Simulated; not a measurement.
**Ga3AsP2 (zincblende [001] superlattice): converging the G0W0 gap**

How do accuracy and time trade against each other in G0W0 on Ga3AsP2 (zincblende [001] superlattice)?

Program: an electronic-structure code. Level of theory: G0W0 on PBEsol, plane waves, PAW; PAW set soft_1. Results are calculated unless marked as measured.

### 1. The structure

The cell holds 12 atoms: 6 Ga, 2 As and 4 P. Its edges and angles: a = 3.900 Å, b = 3.900 Å, c = 16.510 Å, α = 90.0°, β = 90.0°, γ = 90.0°. It derives from GaAs. Regions: GaAs, 4 atoms (2 Ga and 2 As); GaP, 8 atoms (4 Ga and 4 P). The structure's axis is c.

The structure was relaxed with PBEsol. The runs that relaxed it are not among those shown.

### 2. 265 empty bands, screening to 60 eV

G0W0 replaces the xc potential by the self-energy, built once from these orbitals. Only a window of levels is corrected, while the sums run over the empty bands that the input names. This step takes PAW set soft_1 files.

Input file input.yaml:

```yaml
crystal:
  lattice:
    - [3.9000961645, 0.0, 0.0]
    - [0.0, 3.9000961645, 0.0]
    - [0.0, 0.0, 16.5097913006]
  atoms:
    - { symbol: Ga, position: [0.0, 0.0, 0.0406770084] }
    - { symbol: As, position: [0.5, 0.0, 0.1281726223] }
    - { symbol: Ga, position: [0.5, 0.5, 0.215535208] }
    - { symbol: As, position: [0.0, 0.5, 0.3028977937] }
    - { symbol: Ga, position: [0.0, 0.0, 0.3903934076] }
    - { symbol: P, position: [0.5, 0.0, 0.4716572027] }
    - { symbol: Ga, position: [0.5, 0.5, 0.5530310174] }
    - { symbol: P, position: [0.0, 0.5, 0.6342792214] }
    - { symbol: Ga, position: [0.0, 0.0, 0.715535208] }
    - { symbol: P, position: [0.5, 0.0, 0.7967911945] }
    - { symbol: Ga, position: [0.5, 0.5, 0.8780393986] }
    - { symbol: P, position: [0.0, 0.5, 0.9594132133] }
kpoints:
  mp_grid: { grid: [4, 4, 2] }
hamiltonian:
  xc: pbesol
  pseudopotentials: { kind: paw, paw: { folder: soft_1 }, xc_functional: pbe }
scf:
  occupations: { method: fixed }
gw:
  n_empty_bands: 265
  ecut_chi: 60
  qp_bands: [v4, c4]
  qp_kpoints: band_edges
  screening: { model: contour_deformation }
```

Command:

```console
$ dft run input.yaml --threads 2 --pin off --max-ram 73728MiB --backend cuda --events-out ev --progress --plain --runs-dir out --devices 1 --max-vram 13GiB
```

Numbers of over 12 decimals in the logs are rounded to 6 here.

Output:

```text
GPUs: using 1 of 1 available (devices: 1).
Engine: dft, x86_64-unknown-linux-gnu
Pseudopotentials: kind: paw
Pseudopotential: Ga, paw, valence charge 13, recommended cutoff 420 eV (normal), soft_1/Ga.paw
Pseudopotential: As, paw, valence charge 15, recommended cutoff 420 eV (normal), soft_1/As.paw
Pseudopotential: P, paw, valence charge 5, recommended cutoff 420 eV (normal), soft_1/P.paw
Functional definition: PBEsol
  exchange = pbesol_x
  correlation = pbesol_c
device memory: the entry about to start is reckoned to put 3.1 GiB on a device that reports 46.3 GiB free (of which the cap on the GPU budget leaves the run 13.0 GiB)
GPU FFT provider: cuFFT
GPU libraries: cuBLAS 13.8.2, cuFFT 12.4.0, cuSOLVER 12.3.4
Crystal: 12 atoms, lattice volume = 251.126 Å³
Basis set: ecut = 420 eV, 4943 PW (Γ)
Bands: 77, of which v1, the nominal top of the filled ones, is band 64 counted from 1 (63 counted from 0)
Symmetry: 8 space group operations
Space group: P-4m2 (ITA 115), of the structure as read, at distance tolerance 6.3e-5 Å
k-points: 12 of 32
Non-local potential: Ga, projectors of the file, l = 0: 2, l = 1: 2, l = 2: 3, l = 3: 1
Non-local potential: As, projectors of the file, l = 0: 2, l = 1: 2, l = 2: 3, l = 3: 1
Non-local potential: P, projectors of the file, l = 0: 2, l = 1: 2, l = 2: 1
PAW form: soft (Blöchl's): semilocal exchange-correlation on the pseudo side does not see the compensation charge
PAW frozen core: Ga, regenerated for the run's functional, and the local potential with it (the file was generated under x = pbe(κ = 0.804, μ = 0.219515), c = pbe(β = 0.066725))
PAW frozen core: As, regenerated for the run's functional, and the local potential with it (the file was generated under x = pbe(κ = 0.804, μ = 0.219515), c = pbe(β = 0.066725))
PAW frozen core: P, regenerated for the run's functional, and the local potential with it (the file was generated under x = pbe(κ = 0.804, μ = 0.219515), c = pbe(β = 0.066725))
PAW one-centre angular grid: Ga, 590 points (default); XC on 64 Gauss nodes
PAW one-centre angular grid: As, 590 points (default); XC on 64 Gauss nodes
PAW one-centre angular grid: P, 110 points (default); XC on 64 Gauss nodes
Initial density: superposition of atomic densities (chi_scale 0.1, normalization cell, long waves kept (reshape's long-wave potential 0.70 eV rms))
Initial wavefunctions: pseudopotential atomic-orbital guess
GPU buffer pool allocated for 87480 grid points (all kernels)
GPU transforms: local potential and band sums: pruned to the plane-wave sphere, on 25×27×120
Functional: x = pbesol(κ = 0.804, μ = 0.123457), c = pbesol(β = 0.046)
SCF iter   1: F=—  HF=-35050.959198 eV  |F-HF|=—  |Δ(HF+E_count)|=         —  Δρ=4.54e-2  dr2=7.22e0  ethr=3.10e-3  ⟨swp⟩=5.5  Hψ=3099  notcnv=0  defer=107
preconditioner: auto → Resta (q_TF=auto, 2.438 Å⁻¹)  ε∞=4.1  [insulator: Δε(μ)=0.271 eV  Ē_g=13.900 eV  n_scr=68 (ndim 8)  ℏωp=24.4 eV  f_vac=0.000  ε∞_Penn≈4.1]
SCF iter   2: F=—  HF=-35049.851069 eV  |F-HF|=—  |Δ(HF+E_count)|=    1.11e0  Δρ=2.60e-2  dr2=1.17e0  ethr=3.10e-3  ⟨swp⟩=2.8  Hψ=1215  notcnv=0  defer=108
SCF iter   3: F=—  HF=-35049.636372 eV  |F-HF|=—  |Δ(HF+E_count)|=   2.15e-1  Δρ=9.35e-3  dr2=2.53e-1  ethr=9.16e-4  ⟨swp⟩=2.0  Hψ=1150  notcnv=0  defer=126
SCF iter   4: F=—  HF=-35049.594978 eV  |F-HF|=—  |Δ(HF+E_count)|=   4.14e-2  Δρ=1.85e-3  dr2=1.22e-2  ethr=1.97e-4  ⟨swp⟩=2.8  Hψ=1651  notcnv=0  defer=130
SCF iter   5: F=—  HF=-35049.593350 eV  |F-HF|=—  |Δ(HF+E_count)|=   1.63e-3  Δρ=1.27e-3  dr2=3.00e-3  ethr=9.56e-6  ⟨swp⟩=2.9  Hψ=1726  notcnv=0  defer=132
SCF iter   6: F=—  HF=-35049.594112 eV  |F-HF|=—  |Δ(HF+E_count)|=   7.63e-4  Δρ=4.04e-4  dr2=4.89e-4  ethr=2.35e-6  ⟨swp⟩=2.0  Hψ=1496  notcnv=0  defer=132
SCF iter   7: F=—  HF=-35049.594362 eV  |F-HF|=—  |Δ(HF+E_count)|=   2.50e-4  Δρ=1.05e-4  dr2=3.35e-5  ethr=3.82e-7  ⟨swp⟩=2.0  Hψ=1632  notcnv=0  defer=132
SCF iter   8: F=—  HF=-35049.594383 eV  |F-HF|=—  |Δ(HF+E_count)|=   2.09e-5  Δρ=3.86e-5  dr2=2.48e-6  ethr=2.62e-8  ⟨swp⟩=2.0  Hψ=1664  notcnv=0  defer=125
SCF iter   9: F=—  HF=-35049.594391 eV  |F-HF|=—  |Δ(HF+E_count)|=   8.30e-6  Δρ=1.66e-5  dr2=6.22e-7  ethr=1.94e-9  ⟨swp⟩=2.0  Hψ=1491  notcnv=0  defer=126
SCF iter  10: F=—  HF=-35049.594392 eV  |F-HF|=—  |Δ(HF+E_count)|=   4.69e-7  Δρ=5.72e-6  dr2=5.70e-8  ethr=7.81e-11  ⟨swp⟩=12.1  Hψ=5010  notcnv=0
SCF iter  11: F=-35049.594392 eV  HF=-35049.594392 eV  |F-HF|=1.32e-8  |Δ(HF+E_count)|=   2.49e-8  Δρ=1.84e-6  dr2=1.00e-8  ethr=4.45e-11  ⟨swp⟩=3.2  Hψ=2428  notcnv=0
SCF 1 converged in 11 iterations: F = -35049.594392 eV  dr2 = 1.00e-8
  greatest PAW one-centre occupation: 0.999 electrons in one spin orbital (limit 2), on the As atom at site 1 (counted from 0), in its partial waves of l = 2
device memory: the entry about to start is reckoned to put 3.8 GiB (of the 3.9 GiB reckoned in all, the device holds 0.1 GiB already) on a device that reports 49.8 GiB free (of which the cap on the GPU budget leaves the run 12.9 GiB)
NSCF: frozen V_eff on 12 k-points
the band table was solved once the SCF had ended and its energy, with any forces and stress, was formed, with the checks that follow a solve (3764 applications of the Hamiltonian). They found nothing against the state; the energy, forces and stress were not computed again (output.eigenvalues in the input reference)
device memory: the entry about to start is reckoned to put 4.0 GiB on a device that reports 49.9 GiB free (of which the cap on the GPU budget leaves the run 13.0 GiB)
NSCF: frozen V_eff on 12 k-points
G₀W₀ screening: q 1/12
[... further progress lines ...]
SCF converged after 11 iterations
Free energy (F): -35049.594392 eV
Harris-Foulkes:  -35049.594392 eV  (|F-HF|=1.32e-8)
Internal energy: -35049.594392 eV  (E = F + TS)
E sigma→0 (E₀):  -35049.594392 eV
Fermi energy:    7.397879 eV
--- Per-component energies (eV) ---
  E_band       = -885.592953
  E_kinetic    = 1143.685116
  E_local      = -16316.182941  (includes V_loc(G=0)·N_el)
  E_nonlocal   = -1204.334343
  E_hartree    = 9462.643295
  E_xc         = -806.403293
  E_vxc        = -729.221612  (∫ρ·V_xc dr)
  E_paw        = -17830.294450  (= ΣΔE_a)
  E_vpaw       = -2704.816473  (= ΣTr[D̂ρ^β])
  E_aug_tail   = -0.001268  (compensation charges beyond the density's cutoff)
  E_ewald      = -9506.001628
  E_core_change = 7.295120  (= ΣΔE_core)
  E_smearing   = -0.000000  (= −TS)
  E_closure    = 0.000000  (closes the sum)
  Σ components = -35049.594392   (vs F -35049.594392, Δ=0.00e0)
--- Band table (eV; the first three rows and the last of 12) ---
  k-point 0: bands = [... 60 lower, 6.3607, 7.3345, 7.3979, 7.3979, 8.6439, 8.6797, 8.7330, 8.9017, ... 9 higher]
  k-point 1: bands = [... 60 lower, 6.8627, 6.8627, 7.1942, 7.1942, 8.6480, 8.6578, 9.1600, 9.2776, ... 9 higher]
  k-point 2: bands = [... 60 lower, 6.4245, 6.5111, 6.5577, 7.1659, 9.1947, 9.2408, 9.2930, 9.6721, ... 9 higher]
  k-point 11: bands = [... 60 lower, 4.3803, 4.4291, 4.4761, 4.4761, 9.2506, 9.2506, 9.4163, 9.4163, ... 9 higher]
--- G₀W₀: contour deformation, 6 samples at zero and on the imaginary axis and 1 off it, 32 q-points, 265 empty bands' worth ---
  eigenvalues of the whole cell's RPA ε∞ on this k-mesh (on a slab, of 1 + 4πα/V) = 12.8041, 16.8691, 16.8691; static W/v taken at q = 0 is 0.054803
  gw.qp_kpoints: band_edges: 8 of 12 stored k-points solved, in 1 pass; an edge of the gap read off the rows below is read off those points alone
    valence top: of the k-points left out ik 6 came nearest to being solved in a further pass, in band 64 (counted from 1, as in the quasiparticle table): it holds the edge there only if its correction is more favourable than any solved in that band by at least 1.202 eV; those differ by 0.126 eV
    conduction bottom: of the k-points left out ik 6 came nearest to being solved in a further pass, in band 65 (counted from 1, as in the quasiparticle table): it holds the edge there only if its correction is more favourable than any solved in that band by at least 0.628 eV; those differ by 0.539 eV
    ik  band        ε_KS         Σx   Σc(E_QP)       V_xc       Z   E_QP_lin       E_QP  E_QP is
     0    61      6.3607   -16.4112     1.8361   -14.3806  0.7605     6.1656     6.1663  root
     0    62      7.3345   -16.7180     1.2031   -15.4086  0.7717     7.2281     7.2283  root
     0    63      7.3979   -17.0508     1.5146   -15.3993  0.7706     7.2608     7.2611  root
     0    64      7.3979   -17.0508     1.5146   -15.3993  0.7706     7.2608     7.2611  root
     0    65      8.6439   -11.0459    -3.4828   -15.3083  0.7812     9.4327     9.4236  root
     0    66      8.6797    -6.9389    -3.6870   -10.9206  0.7866     8.9756     8.9744  root
     0    67      8.7330    -7.8845    -3.6909   -12.0249  0.7821     9.1855     9.1825  root
     0    68      8.9017    -7.3421    -3.7098   -11.4150  0.7847     9.2666     9.2647  root
     1    61      6.8627   -16.8025     1.6762   -14.9564  0.7636     6.6925     6.6928  root
     1    62      6.8627   -16.8025     1.6762   -14.9564  0.7636     6.6925     6.6928  root
     1    63      7.1942   -16.6897     1.5348   -15.0129  0.7707     7.0519     7.0522  root
     1    64      7.1942   -16.6897     1.5348   -15.0129  0.7707     7.0519     7.0522  root
     1    65      8.6480    -7.4899    -3.6734   -11.5419  0.7839     9.0287     9.0266  root
     1    66      8.6578    -7.0753    -3.6710   -11.0585  0.7863     8.9714     8.9700  root
     1    67      9.1600    -7.4171    -3.8127   -11.6352  0.7800     9.5679     9.5654  root
     1    68      9.2776    -7.4155    -3.8235   -11.6459  0.7805     9.6871     9.6845  root
     2    61      6.4245   -16.6190     1.8597   -14.5701  0.7606     6.2347     6.2353  root
     2    62      6.5111   -16.2953     1.5053   -14.6491  0.7661     6.3700     6.3702  root
     2    63      6.5577   -16.2727     1.4959   -14.6352  0.7667     6.4158     6.4161  root
     2    64      7.1659   -16.8985     1.6141   -15.1415  0.7695     7.0228     7.0230  root
     2    65      9.1947    -8.9441    -3.6627   -13.1547  0.7795     9.7472     9.7426  root
     2    66      9.2408    -8.6401    -3.6951   -12.8647  0.7806     9.7746     9.7703  root
     2    67      9.2930    -8.9025    -3.6836   -13.1369  0.7799     9.8486     9.8438  root
     2    68      9.6721    -7.9772    -3.8945   -12.3384  0.7761    10.1425    10.1388  root
[...]
11    61      4.3803   -15.6798     2.4042   -13.0032  0.7368     4.1062     4.1080  root
    11    62      4.4291   -15.6532     2.3792   -13.0017  0.7378     4.1551     4.1568  root
    11    63      4.4761   -15.4172     2.2785   -12.8756  0.7422     4.2114     4.2130  root
    11    64      4.4761   -15.4172     2.2785   -12.8756  0.7422     4.2114     4.2130  root
    11    65      9.2506    -7.2471    -3.6374   -11.1655  0.7870     9.5327     9.5316  root
    11    66      9.2506    -7.2471    -3.6374   -11.1655  0.7870     9.5327     9.5316  root
    11    67      9.4163    -7.1547    -3.6741   -11.0877  0.7868     9.6763     9.6753  root
    11    68      9.4163    -7.1547    -3.6741   -11.0877  0.7868     9.6763     9.6753  root
```

It took 22 s on 1 × NVIDIA H100 80GB HBM3 (shared by 6 runs) with 2 threads of AMD EPYC 7R13 (Zen 3), shared host; peak memory 1.6 GiB.

Numbers from this step:

```
bands summed                                 : 329
RPA ε∞ on this mesh (eigenvalues)            : 12.80, 16.87, 16.87
plane waves in the screening matrix          : 289
q-points in the mesh                         : 32
G0W0 gap on the mesh                         : 1.709 eV
k of the valence top                         : 0, 0, 0
k of the conduction bottom                   : 0, 0, -0.5
starting gap on the mesh                     : 1.246 eV
Z at the valence top                         : 0.7706
Z at the conduction bottom                   : 0.7863
least direct G0W0 gap on the computed points : 1.713 eV
```

The gap on the mesh goes from 1.25 eV to 1.71 eV, a correction of +0.46 eV. Between the two edge states, bare exchange in place of the xc potential would open the gap by 5.63 eV, and correlation takes back 5.19 eV.

### 3. 1047 empty bands, screening to 150 eV

Bands and screening cutoff are moved together, since each hides the error of the other.

input.yaml: that of step 2 with these lines changed.

```diff
@@ -26,4 +26,4 @@
 gw:
-  n_empty_bands: 265
-  ecut_chi: 60
+  n_empty_bands: 1047
+  ecut_chi: 150.0
   qp_bands: [v4, c4]
```

Output:

```text
GPUs: using 1 of 1 available (devices: 1).
[...]
GPU FFT provider: cuFFT
GPU libraries: cuBLAS 13.8.2, cuFFT 12.4.0, cuSOLVER 12.3.4
Crystal: 12 atoms, lattice volume = 251.126 Å³
Basis set: ecut = 420 eV, 4943 PW (Γ)
Bands: 77, of which v1, the nominal top of the filled ones, is band 64 counted from 1 (63 counted from 0)
[... 1 set-up line left out ...]
[...]
k-points: 12 of 32
[...]
GPU buffer pool allocated for 87480 grid points (all kernels)
[...]
SCF iter   1: F=—  HF=-35050.959198 eV  |F-HF|=—  |Δ(HF+E_count)|=         —  Δρ=4.54e-2  dr2=7.22e0  ethr=3.10e-3  ⟨swp⟩=5.5  Hψ=3099  notcnv=0  defer=107
[...]
SCF iter  11: F=-35049.594392 eV  HF=-35049.594392 eV  |F-HF|=1.32e-8  |Δ(HF+E_count)|=   2.49e-8  Δρ=1.84e-6  dr2=1.00e-8  ethr=4.45e-11  ⟨swp⟩=3.2  Hψ=2428  notcnv=0
SCF 1 converged in 11 iterations: F = -35049.594392 eV  dr2 = 1.00e-8
[...]
NSCF: frozen V_eff on 12 k-points
[...]
G₀W₀ screening: q 1/12
[... further progress lines ...]
SCF converged after 11 iterations
Free energy (F): -35049.594392 eV
[...]
Internal energy: -35049.594392 eV  (E = F + TS)
E sigma→0 (E₀):  -35049.594392 eV
Fermi energy:    7.397879 eV
[...]
--- Band table (eV; the first three rows and the last of 12) ---
  k-point 0: bands = [... 60 lower, 6.3607, 7.3345, 7.3979, 7.3979, 8.6439, 8.6797, 8.7330, 8.9017, ... 9 higher]
  k-point 1: bands = [... 60 lower, 6.8627, 6.8627, 7.1942, 7.1942, 8.6480, 8.6578, 9.1600, 9.2776, ... 9 higher]
  k-point 2: bands = [... 60 lower, 6.4245, 6.5111, 6.5577, 7.1659, 9.1947, 9.2408, 9.2930, 9.6721, ... 9 higher]
  k-point 11: bands = [... 60 lower, 4.3803, 4.4291, 4.4761, 4.4761, 9.2506, 9.2506, 9.4163, 9.4163, ... 9 higher]
[...]
bands read: the sum over 1111 bands ends inside a degenerate multiplet in 1 slot, whose members it reads at an even weight; the widest, k=0: bands 1111 to 1112 (counted from 1) at 1/2 each
[...]
0    61      6.3607   -16.4112     1.4664   -14.3806  0.7578     5.7909     5.7965  root
     0    62      7.3345   -16.7180     0.7980   -15.4086  0.7679     6.8200     6.8231  root
     0    63      7.3979   -17.0508     1.1073   -15.3993  0.7673     6.8496     6.8537  root
     0    64      7.3979   -17.0508     1.1073   -15.3993  0.7673     6.8496     6.8537  root
     0    65      8.6439   -11.0459    -3.9561   -15.3083  0.7789     8.9513     8.9502  root
     0    66      8.6797    -6.9389    -3.9004   -10.9206  0.7858     8.7611     8.7609  root
     0    67      8.7330    -7.8845    -3.9719   -12.0249  0.7808     8.9018     8.9015  root
     0    68      8.9017    -7.3421    -3.9527   -11.4150  0.7840     9.0220     9.0217  root
[...]
11    65      9.2506    -7.2471    -3.8587   -11.1655  0.7863     9.3103     9.3102  root
    11    66      9.2506    -7.2471    -3.8587   -11.1655  0.7863     9.3103     9.3102  root
    11    67      9.4163    -7.1547    -3.8860   -11.0877  0.7860     9.4634     9.4634  root
    11    68      9.4163    -7.1547    -3.8860   -11.0877  0.7860     9.4634     9.4634  root
```

The job ended after 88 s (1 × NVIDIA H100 80GB HBM3 (shared by 6 runs) with 2 threads; peak memory 4.5 GiB; 2.5 min of CPU time).

Numbers from this step:

| Property | Result |
| --- | --- |
| bands summed | 1111 |
| RPA ε∞ on this mesh (eigenvalues) | 12.83, 16.91, 16.91 |
| plane waves in the screening matrix | 1045 |
| q-points in the mesh | 32 |
| G0W0 gap on the mesh | 1.894 eV |
| k of the valence top | 0, 0, 0 |
| k of the conduction bottom | 0, 0, -0.5 |
| starting gap on the mesh | 1.246 eV |
| Z at the valence top | 0.7673 |
| Z at the conduction bottom | 0.7855 |
| least direct G0W0 gap on the computed points | 1.907 eV |

Against the run with 4×4×2 mesh, 265 empty bands, screening to 60 eV, PAW set soft_1 files, the gap moves by +0.19 eV.

### 4. Side by side

Times are wall times on 1 × NVIDIA H100 80GB HBM3 (shared by 6 runs) with 2 threads of AMD EPYC 7R13 (Zen 3), shared host, good to a factor of about two.

```tsv
mesh	files	frequency	bands summed	cutoff (eV)	start (eV)	G0W0 (eV)	time	host memory (GiB)
4×4×2	PAW set soft_1	contour deformation	329	60	1.246	1.709	22 s	1.6
4×4×2	PAW set soft_1	contour deformation	1111	150	1.246	1.894	88 s	4.5
```

How the two edges are built up, in eV (the quasiparticle level is the starting level plus Σx plus Σc less Vxc):

```tsv
run	edge	start	Σx	Σc	Vxc	Z	QP
329 bands	valence top	7.40	-17.05	1.51	-15.40	0.77	7.26
329 bands	conduction bottom	8.66	-7.08	-3.67	-11.06	0.79	8.97
1111 bands	valence top	7.40	-17.05	1.11	-15.40	0.77	6.85
1111 bands	conduction bottom	8.66	-7.08	-3.89	-11.06	0.79	8.75
```

### 5. Summary of results

```yaml
329_bands_60_ev: 1.709 eV
1111_bands_150_ev: 1.894 eV
estimated_limit_in_bands_and_cutoff: 1.97 eV
mesh_and_start: 4×4×2, PBEsol
```

A line in one over the bands through the two rungs gives 1.97 eV, +0.08 eV from the top rung; with two points alone it is an unchecked estimate. The rungs stand 0.26 eV (329 bands) and 0.08 eV (1111 bands) from it. From 329 to 1111 bands the gap moves by +0.19 eV while the time grows 4.0-fold. Σc changes by −0.41 eV at the valence top and −0.22 eV at the conduction bottom, so both edges matter. The 4×4×2 mesh is coarse for this cell (its supercell is 16 Å along the shortest edge). The RPA ε∞ on it, from the PBEsol start, is 12.83 and 16.91; such meshes misread the long-range screening, most where the gap is narrow. The many-body steps are scalar-relativistic: spin-orbit coupling is not in them.

[Paths, hosts, dates, memory and timing lines, banners, echoed tables and standing remarks are left out of the program output.]

[Logs are printed without paths, hosts, clocks, repeated set-up lines and the standing remarks that a program may print on its own settings, such as how far it seeks lower states.]

[Runs of the session that timed out or met a known fault of the program may be left out.]

[Cells called generated may have been cut or substituted from an entry of the Crystallography Open Database or the Materials Project.]

[Hosts, paths, dates, database ids (printed as entryN), source tags and the programs' standing remarks are cut or masked in the printed files.]
